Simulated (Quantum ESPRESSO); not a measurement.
# Bi on Zr(0001), fcc start, 2x2 cell: work function, bands and core levels

Aim: how the adsorbate changes the work function, the valence spectrum and the core levels in Bi on Zr(0001), fcc start, 2x2 cell. Spin–orbit coupling is left out of the bands throughout.

Method: DFT, PBE, plane waves, ultrasoft GBRV pseudopotentials, scalar-relativistic, in Quantum ESPRESSO 7.5.

## Step 1: The structure

The cell holds 4 atoms: 4 Zr. Cell: a = 3.230 Å, b = 3.230 Å, c = 22.755 Å, α = 90.0°, β = 90.0°, γ = 60.0°. It derives from Zr. Vacuum lies along c.

As a file:

```cif
data_structure
_symmetry_space_group_name_H-M 'P 1'
_symmetry_Int_Tables_number 1
_cell_length_a 3.2300
_cell_length_b 3.2300
_cell_length_c 22.7550
_cell_angle_alpha 90.000
_cell_angle_beta 90.000
_cell_angle_gamma 60.000
_cell_volume 205.59
loop_
_atom_site_label
_atom_site_type_symbol
_atom_site_fract_x
_atom_site_fract_y
_atom_site_fract_z
_atom_site_occupancy
Zr1 Zr 0.00000 0.00000 0.66751 1
Zr2 Zr 0.66667 0.66667 0.56064 1
Zr3 Zr 0.00000 0.00000 0.44320 1
Zr4 Zr 0.66667 0.66667 0.32960 1
```

## Step 2: Projected DOS and spectra

projwfc.x splits the states by atom and shell, which the spectra need, since each shell has its own cross section.

File projwfc.in:

```
&projwfc
  prefix = 'pes'
  outdir = './tmp'
  filpdos = 'pes'
  ngauss = 0
  degauss = 0.00735
  DeltaE = 0.05
  Emin = -25.75
  Emax = 16.25
/
```

Run with:

```sh
$ OMP_NUM_THREADS=1 mpirun -n 4 projwfc.x -in projwfc.in > projwfc.out
```

The log of the run:

```text
Program PROJWFC v.7.5 starts

     This program is part of the open-source Quantum ESPRESSO suite
     for quantum simulation of materials; please cite
         "P. Giannozzi et al., J. Phys.:Condens. Matter 21 395502 (2009);
         "P. Giannozzi et al., J. Phys.:Condens. Matter 29 465901 (2017);
         "P. Giannozzi et al., J. Chem. Phys. 152 154105 (2020);
          URL
     in publications or presentations arising from this work. More details at

     Parallel version (MPI & OpenMP), running on       4 processor cores
     Number of MPI processes:                 4
     Threads/MPI process:                     1

     MPI processes distributed on     1 nodes
     R & G space division:  proc/nbgrp/npool/nimage =       4
     52304 MiB available memory on the printing compute node when the environment starts

     ./tmp/pes.save/

     IMPORTANT: XC functional enforced from input :
     Exchange-correlation= PBE
                           (   1   4   3   4   0   0   0)
     Any further DFT definition will be discarded
     Please, verify this is what you really want

     Parallelization info
     --------------------
     sticks:   dense  smooth     PW     G-vecs:    dense   smooth      PW
     Min         127     105     34                16579    11895    2271
     Max         128     106     35                16604    11914    2277
     Sum         511     421    139                66367    47609    9093

     Using Slab Decomposition

     Check: negative core charge=   -0.000001

     negative rho (up, down):  2.405E-01 0.000E+00

     Adding external electric field

     Computed dipole along edir(3) :
        Dipole                0.0021 Ry au,          0.0053 Debye
        Dipole field          0.0000 Ry au,

        Potential amp.       -0.0016 Ry
        Total length         41.2807 bohr

     Gaussian broadening (read from input): ngauss,degauss=   0    0.007350

     Calling projwave ....
     Subspace diagonalization in iterative solution of the eigenvalue problem:
     one sub-group per band group will be used
     scalapack distributed-memory algorithm (size of sub-group:  2*  2 procs)

     linear algebra parallelized on   4 procs

  Problem Sizes
  natomwfc =           52
  nx       =           26
  nbnd     =           36
  nkstot   =          164
  npwx     =         1573
  nkb      =           72

     Atomic states used for projection
     (read from pseudopotential files):

     state #   1: atom   1 (Zr ), wfc  1 (l=0 m= 1)
     state #   2: atom   1 (Zr ), wfc  2 (l=1 m= 1)
     state #   3: atom   1 (Zr ), wfc  2 (l=1 m= 2)
     state #   4: atom   1 (Zr ), wfc  2 (l=1 m= 3)
     state #   5: atom   1 (Zr ), wfc  3 (l=2 m= 1)
     state #   6: atom   1 (Zr ), wfc  3 (l=2 m= 2)
     state #   7: atom   1 (Zr ), wfc  3 (l=2 m= 3)
     state #   8: atom   1 (Zr ), wfc  3 (l=2 m= 4)
     state #   9: atom   1 (Zr ), wfc  3 (l=2 m= 5)
     state #  10: atom   1 (Zr ), wfc  4 (l=0 m= 1)
     state #  11: atom   1 (Zr ), wfc  5 (l=1 m= 1)
     state #  12: atom   1 (Zr ), wfc  5 (l=1 m= 2)
     state #  13: atom   1 (Zr ), wfc  5 (l=1 m= 3)
     state #  14: atom   2 (Zr ), wfc  1 (l=0 m= 1)
     state #  15: atom   2 (Zr ), wfc  2 (l=1 m= 1)
     state #  16: atom   2 (Zr ), wfc  2 (l=1 m= 2)
[...]
state #  45: atom   4 (Zr ), wfc  3 (l=2 m= 2)
     state #  46: atom   4 (Zr ), wfc  3 (l=2 m= 3)
     state #  47: atom   4 (Zr ), wfc  3 (l=2 m= 4)
     state #  48: atom   4 (Zr ), wfc  3 (l=2 m= 5)
     state #  49: atom   4 (Zr ), wfc  4 (l=0 m= 1)
     state #  50: atom   4 (Zr ), wfc  5 (l=1 m= 1)
     state #  51: atom   4 (Zr ), wfc  5 (l=1 m= 2)
     state #  52: atom   4 (Zr ), wfc  5 (l=1 m= 3)

 k =   0.0000000000  0.0000000000  0.0000000000
==== e(   1) =   -44.79902 eV ====
     psi = 0.889*[#  40]+0.064*[#  37]+0.014*[#  36]+0.009*[#  27]+0.008*[#  49]
          +0.007*[#  44]+0.003*[#  23]+0.002*[#  24]+0.002*[#  31]
    |psi|^2 = 1.000
==== e(   2) =   -44.72242 eV ====
     psi = 0.861*[#   1]+0.071*[#  24]+0.024*[#  14]+0.019*[#  23]+0.008*[#  10]
          +0.006*[#   5]+0.004*[#  37]+0.003*[#  36]+0.002*[#  18]+0.001*[#  27]

    |psi|^2 = 1.000
==== e(   3) =   -44.46232 eV ====
     psi = 0.784*[#  27]+0.066*[#  14]+0.051*[#  24]+0.040*[#  50]+0.013*[#  49]
          +0.009*[#  40]+0.007*[#  23]+0.007*[#  37]+0.006*[#  31]+0.005*[#  10]
          +0.005*[#  11]+0.003*[#  44]+0.002*[#   1]+0.002*[#  36]
    |psi|^2 = 1.000
==== e(   4) =   -44.36016 eV ====
     psi = 0.772*[#  14]+0.076*[#  27]+0.044*[#  11]+0.039*[#  37]+0.024*[#   1]
          +0.011*[#  10]+0.011*[#  18]+0.006*[#  36]+0.005*[#  31]+0.005*[#   5]
          +0.003*[#  50]+0.002*[#  40]
    |psi|^2 = 1.000
==== e(   5) =   -23.08904 eV ====
     psi = 0.338*[#   2]+0.280*[#  41]+0.190*[#  15]+0.151*[#  28]+0.013*[#  24]
          +0.012*[#  37]+0.007*[#  11]+0.006*[#  50]
    |psi|^2 = 1.000
==== e(   6) =   -22.99878 eV ====
     psi = 0.484*[#  41]+0.347*[#   2]+0.075*[#  15]+0.059*[#  28]+0.007*[#  50]
          +0.006*[#  11]+0.006*[#  36]+0.005*[#  23]+0.004*[#  37]+0.003*[#  24]

    |psi|^2 = 1.000
==== e(   7) =   -22.51627 eV ====
     psi = 0.468*[#  28]+0.178*[#  41]+0.162*[#  15]+0.158*[#   2]+0.010*[#  23]
          +0.006*[#  49]+0.005*[#  36]+0.005*[#  24]+0.003*[#  37]+0.002*[#  10]

    |psi|^2 = 1.000
==== e(   8) =   -22.42238 eV ====
     psi = 0.940*[#  42]+0.039*[#  51]+0.013*[#  29]+0.008*[#  43]
    |psi|^2 = 1.000
==== e(   9) =   -22.42238 eV ====
     psi = 0.940*[#  43]+0.039*[#  52]+0.013*[#  30]+0.008*[#  42]
    |psi|^2 = 1.000
==== e(  10) =   -22.36063 eV ====
     psi = 0.787*[#   4]+0.142*[#   3]+0.032*[#  13]+0.027*[#  17]+0.006*[#  12]
          +0.005*[#  16]
    |psi|^2 = 1.000
==== e(  11) =   -22.36063 eV ====
     psi = 0.787*[#   3]+0.142*[#   4]+0.032*[#  12]+0.027*[#  16]+0.006*[#  13]
          +0.005*[#  17]
    |psi|^2 = 1.000
==== e(  12) =   -22.16814 eV ====
     psi = 0.528*[#  15]+0.279*[#  28]+0.129*[#   2]+0.031*[#  41]+0.012*[#  10]
          +0.006*[#  49]+0.005*[#  37]+0.003*[#  36]+0.002*[#  50]+0.002*[#  11]
          +0.002*[#  24]
    |psi|^2 = 1.000
==== e(  13) =   -22.12868 eV ====
     psi = 0.550*[#  29]+0.313*[#  30]+0.052*[#  16]+0.029*[#  17]+0.023*[#  38]
          +0.013*[#  39]+0.007*[#  42]+0.004*[#  43]+0.003*[#   3]+0.002*[#   4]
          +0.001*[#  25]
    |psi|^2 = 1.000
==== e(  14) =   -22.12868 eV ====
     psi = 0.550*[#  30]+0.313*[#  29]+0.052*[#  17]+0.029*[#  16]+0.023*[#  39]
          +0.013*[#  38]+0.007*[#  43]+0.004*[#  42]+0.003*[#   4]+0.002*[#   3]
          +0.001*[#  26]
    |psi|^2 = 1.000
==== e(  15) =   -22.03861 eV ====
[...]
+0.005*[#  36]+0.004*[#  30]+0.003*[#  37]+0.003*[#  10]
[...]
psi = 0.947*[#  42]+0.038*[#  51]+0.014*[#  29]
[...]
+0.006*[#  41]+0.003*[#  10]
[...]
psi = 0.929*[#   3]+0.037*[#  12]+0.033*[#  16]
[...]
+0.001*[#  24]
[...]
+0.002*[#  25]+0.002*[#  51]
[...]
+0.003*[#  12]
[...]
+0.005*[#  37]+0.003*[#   2]+0.002*[#  41]
[...]
+0.001*[#  33]
[...]
+0.002*[#  39]+0.002*[#  26]+0.001*[#  20]
[...]
+0.002*[#  13]+0.002*[#  41]
[...]
+0.003*[#  15]+0.002*[#  13]+0.001*[#  27]
[...]
+0.001*[#  13]+0.001*[#  23]
[...]
+0.001*[#  15]+0.001*[#  47]+0.001*[#  49]+0.001*[#  34]
[...]
+0.003*[#  15]+0.003*[#  44]+0.002*[#  23]
[...]
+0.001*[#  26]+0.001*[#  39]+0.001*[#  47]
[...]
+0.031*[#  35]+0.008*[#   6]+0.002*[#  12]+0.001*[#  25]
[...]
+0.002*[#  28]+0.001*[#  26]
[...]
+0.001*[#  51]
[...]
+0.001*[#  33]
[...]
+0.002*[#  51]+0.001*[#  12]
[...]
+0.002*[#   5]+0.002*[#  44]+0.002*[#  37]+0.002*[#  24]
[...]
+0.051*[#  48]+0.013*[#  22]+0.003*[#  35]
[...]
+0.003*[#  38]+0.002*[#  25]+0.001*[#  20]+0.001*[#  21]
[...]
k =   0.0000000000  0.1283000598  0.0000000000
[...]
+0.007*[#  36]+0.005*[#  44]+0.002*[#  31]
[...]
+0.003*[#  30]+0.003*[#  24]+0.002*[#  39]+0.001*[#  26]
[...]
psi = 0.947*[#  42]+0.036*[#  51]+0.016*[#  29]
[...]
psi = 0.926*[#   3]+0.038*[#  16]+0.034*[#  12]
[...]
+0.003*[#  50]+0.001*[#  10]+0.001*[#  26]+0.001*[#  31]
[...]
+0.001*[#  31]+0.001*[#  49]
[...]
+0.002*[#  25]+0.002*[#  51]
[...]
+0.001*[#   7]+0.001*[#  46]
[...]
+0.001*[#   1]+0.001*[#  40]
[...]
+0.003*[#  36]+0.002*[#  14]+0.002*[#  23]+0.001*[#  33]
[...]
k =   0.0000000000  0.1924500897  0.0000000000
[...]
+0.003*[#  24]+0.002*[#  23]+0.002*[#  10]+0.001*[#  44]
[...]
psi = 0.946*[#  42]+0.032*[#  51]+0.019*[#  29]+0.001*[#  48]
[...]
psi = 0.922*[#   3]+0.045*[#  16]+0.030*[#  12]+0.001*[#   9]
[...]
k =   0.0000000000  0.2566001197  0.0000000000
[...]
psi = 0.946*[#  42]+0.028*[#  51]+0.023*[#  29]+0.002*[#  48]
[...]
psi = 0.917*[#   3]+0.052*[#  16]+0.026*[#  12]+0.002*[#   9]
[...]
k =   0.0000000000  0.3207501496  0.0000000000
[...]
psi = 0.946*[#  42]+0.027*[#  29]+0.023*[#  51]+0.002*[#  48]
[...]
psi = 0.913*[#   3]+0.060*[#  16]+0.021*[#  12]+0.002*[#   9]
[...]
k =   0.0000000000  0.3849001795  0.0000000000
[...]
psi = 0.946*[#  42]+0.031*[#  29]+0.019*[#  51]+0.001*[#  48]
[...]
k =   0.0000000000  0.4490502094  0.0000000000
[...]
psi = 0.946*[#  42]+0.034*[#  29]+0.016*[#  51]
[...]
+0.002*[#  28]+0.002*[#  43]+0.001*[#  11]+0.001*[#  27]
[...]
+0.002*[#  44]+0.002*[#  14]+0.001*[#  33]+0.001*[#  43]
[...]
+0.001*[#  30]+0.001*[#  27]
[...]
+0.002*[#  51]+0.002*[#  12]
[...]
+0.004*[#  25]+0.003*[#   6]
[...]
k =   0.0000000000  0.5132002393  0.0000000
[... cut ...]
00
[...]
+0.002*[#  52]+0.002*[#  14]+0.002*[#  28]+0.001*[#  41]
[...]
+0.002*[#  29]
[...]
+0.002*[#  50]
[...]
+0.001*[#  40]+0.001*[#  14]+0.001*[#  46]
[...]
+0.001*[#  29]
[...]
+0.001*[#  40]+0.001*[#  28]
[...]
+0.002*[#  10]+0.002*[#  15]+0.001*[#  28]+0.001*[#  29]
[...]
+0.001*[#   8]+0.001*[#  22]+0.001*[#  52]
[...]
+0.001*[#  37]+0.001*[#  49]
[...]
+0.001*[#  36]+0.001*[#  23]+0.001*[#  24]+0.001*[#  39]
[...]
+0.001*[#  23]
[...]
k =  -0.5000000000  0.6094252842  0.0000000000
[...]
+0.003*[#  47]+0.002*[#  32]+0.001*[#  44]
[...]
+0.002*[#  40]+0.002*[#  19]
[...]
+0.002*[#  21]+0.002*[#  32]+0.001*[#  36]
[...]
+0.002*[#  17]+0.001*[#  36]+0.001*[#  44]
[...]
+0.002*[#  19]+0.001*[#  17]
[...]
+0.001*[#  18]+0.001*[#  22]+0.001*[#  32]+0.001*[#  35]
[...]
+0.001*[#  36]+0.001*[#  15]+0.001*[#  19]+0.001*[#  22]
[...]
+0.002*[#  25]+0.002*[#  38]+0.001*[#  50]
[...]
+0.001*[#  32]
[...]
|psi|^2 = 1.000
==== e(  12) =   -22.51942 eV ====
     psi = 0.340*[#  16]+0.178*[#   2]+0.163*[#  28]+0.125*[#   4]+0.041*[#  29]
[...]
+0.001*[#  21]+0.001*[#  31]+0.001*[#  50]
    |psi|^2 = 1.000
==== e(  13) =   -22.44280 eV ====
     psi = 0.476*[#  30]+0.128*[#  28]+0.122*[#  17]+0.072*[#  15]+0.067*[#  16]
[...]
+0.001*[#  37]
    |psi|^2 = 1.000
==== e(  14) =   -22.35096 eV ====
     psi = 0.346*[#  30]+0.253*[#  28]+0.159*[#  17]+0.116*[#  16]+0.027*[#  41]
[...]
+0.002*[#  26]+0.001*[#  29]+0.001*[#  50]+0.001*[#  52]
    |psi|^2 = 1.000
==== e(  15) =   -22.26456 eV ====
     psi = 0.578*[#  17]+0.179*[#  28]+0.071*[#   2]+0.063*[#  16]+0.022*[#  15]
[...]
+0.001*[#   3]+0.001*[#  10]
    |psi|^2 = 1.000
==== e(  16) =   -22.22337 eV ====
     psi = 0.654*[#  15]+0.107*[#  28]+0.061*[#  30]+0.046*[#   3]+0.033*[#   4]
[...]
+0.002*[#  43]+0.001*[#  11]+0.001*[#  38]
    |psi|^2 = 1.000
==== e(  17) =     2.18492 eV ====
     psi = 0.095*[#   6]+0.086*[#  25]+0.085*[#  19]+0.084*[#  38]+0.069*[#  32]
[...]
+0.001*[#  33]
    |psi|^2 = 0.999
==== e(  18) =     2.26771 eV ====
     psi = 0.250*[#  19]+0.155*[#  32]+0.068*[#   6]+0.048*[#   9]+0.039*[#  12]
[...]
+0.020*[#  23]+0.020*[#  10]+0.020*[#  48]+0.019*[#  31]+0.019*[#  51]
          +0.016*[#  20]+0.017*[#  22]+0.016*[#  36]+0.015*[#  33]+0.013*[#  21]
          +0.012*[#  47]+0.012*[#   7]+0.011*[#  35]+0.011*[#  24]+0.010*[#  49]
          +0.009*[#  34]+0.007*[#  37]+0.007*[#  11]+0.005*[#   5]+0.004*[#   1]
          +0.004*[#  14]+0.004*[#  46]+0.004*[#  50]+0.004*[#   3]+0.004*[#  44]
          +0.003*[#  13]+0.003*[#  26]+0.003*[#  27]+0.003*[#  16]+0.002*[#  39]
          +0.002*[#  40]+0.002*[#  29]+0.001*[#  42]+0.001*[#  52]+0.001*[#   2]
          +0.001*[#  15]
    |psi|^2 = 0.999
==== e(  19) =     2.44217 eV ====
     psi = 0.210*[#  32]+0.140*[#  45]+0.097*[#  19]+0.074*[#   6]+0.055*[#  51]
          +0.038*[#  38]+0.030*[#  47]+0.028*[#  20]+0.024*[#  49]+0.022*[#   9]
          +0.022*[#  12]+0.021*[#  33]+0.021*[#  25]+0.021
```

Elapsed: 4.7 s, on 4 MPI ranks of Arm Neoverse V1, shared host; 20 s of CPU time.

This step gave:

* zero of energy: Fermi level
* share of occupied states in no projected shell: 0.001 of the occupied states in the window
* DOS at the Fermi level: 7.38 states/eV/cell

Simulated valence spectra by photon energy, shown to 13 eV, since a deeper line would dwarf them at some energies; the 100 % can be that line's tail at the edge; this run's widths, added to any smearing of the DOS itself: Gaussian 0.1 eV, Lorentzian 0.1 eV. Table of intensity by binding energy, zero at the Fermi level; values in % of the maximum within 13 eV:

```tsv
binding energy (eV)	21.2 eV	60 eV	1486.7 eV	8047.8 eV	9251.7 eV
-1.0	0.981	1.08	0.984	1.14	1.17
-0.5	2.44	2.67	2.37	2.53	2.56
0.0	56.4	62.9	53.4	52.3	52.0
0.5	61.6	66.9	59.0	59.4	59.6
1.0	91.3	94.0	87.3	81.4	80.6
1.5	63.4	67.2	59.7	57.3	57.2
2.0	67.9	67.2	69.9	87.3	91.2
2.5	48.3	49.9	52.1	85.1	92.3
3.0	11.8	14.9	16.1	47.8	54.5
3.5	3.23	5.97	6.34	29.7	34.6
4.0	1.28	3.41	3.78	22.9	26.9
4.5	0.627	1.88	2.32	15.7	18.5
5.0	0.359	1.41	1.85	14.1	16.7
5.5	0.221	0.347	0.390	1.52	1.75
6.0	0.168	0.238	0.262	0.738	0.823
6.5	0.134	0.194	0.216	0.578	0.636
7.0	0.110	0.166	0.189	0.505	0.553
7.5	0.0916	0.147	0.170	0.467	0.509
8.0	0.0777	0.134	0.158	0.447	0.487
8.5	0.0668	0.124	0.150	0.439	0.476
9.0	0.0581	0.117	0.145	0.438	0.475
9.5	0.0510	0.112	0.142	0.442	0.480
10.0	0.0451	0.109	0.141	0.452	0.490
10.5	0.0402	0.108	0.141	0.466	0.505
11.0	0.0361	0.107	0.143	0.484	0.525
11.5	-	0.108	0.146	0.506	0.548
12.0	-	0.110	0.151	0.531	0.576
12.5	-	0.112	0.156	0.561	0.608
```

Recipe: projected DOS times atomic cross section and asymmetry factor (linear light, 54.7° from the polarisation), occupied states only, Fermi edge at 20 K, a Lorentzian width of 0.1 eV growing by 0 eV per eV of binding energy, and a resolution of 0.1 eV. Each atom is damped by exp[−depth/(λ cos θ)], θ = 75° from the normal, λ from the universal curve. Curves are cut 10 eV under the photon energy, above any shell that the free atom's threshold puts out of reach, or at the lower edge of the window: 11.2 eV at 21.2 eV, 29.2 eV at 60 eV, 29.2 eV at 1486.7 eV, 29.2 eV at 8047.8 eV and 29.2 eV at 9251.7 eV. Matrix elements of the solid and inelastic losses aren't modelled, nor non-dipole terms, which matter above 3 keV.

Share of each shell in the spectrum's area (%), by photon energy:

```tsv
shell	21.2 eV	60 eV	1486.7 eV	8047.8 eV	9251.7 eV
Zr 5s	0.1	0.9	0.7	1.7	1.9
Zr 4p	0.0	82.6	88.3	95.7	95.8
Zr 4d	99.4	16.0	10.5	2.1	1.8
```

At the Fermi level the DOS is 7.38 states/eV a cell, and on the broadened curves Zr 4d holds 78 % of the total there.

(Continued in part 2 of 5.)

[Logs are printed without paths, hosts, clocks, repeated set-up lines and the standing remarks that a program may print on its own settings, such as how far it seeks lower states.]

[Hosts, paths, dates, database ids (printed as entryN), source tags and the programs' standing remarks are cut or masked in the printed files.]

[Maps of the electrostatic potential energy from the unnamed code leave out the sawtooth potential of an applied field or a dipole correction, so their vacuum need not be flat; work functions include it.]
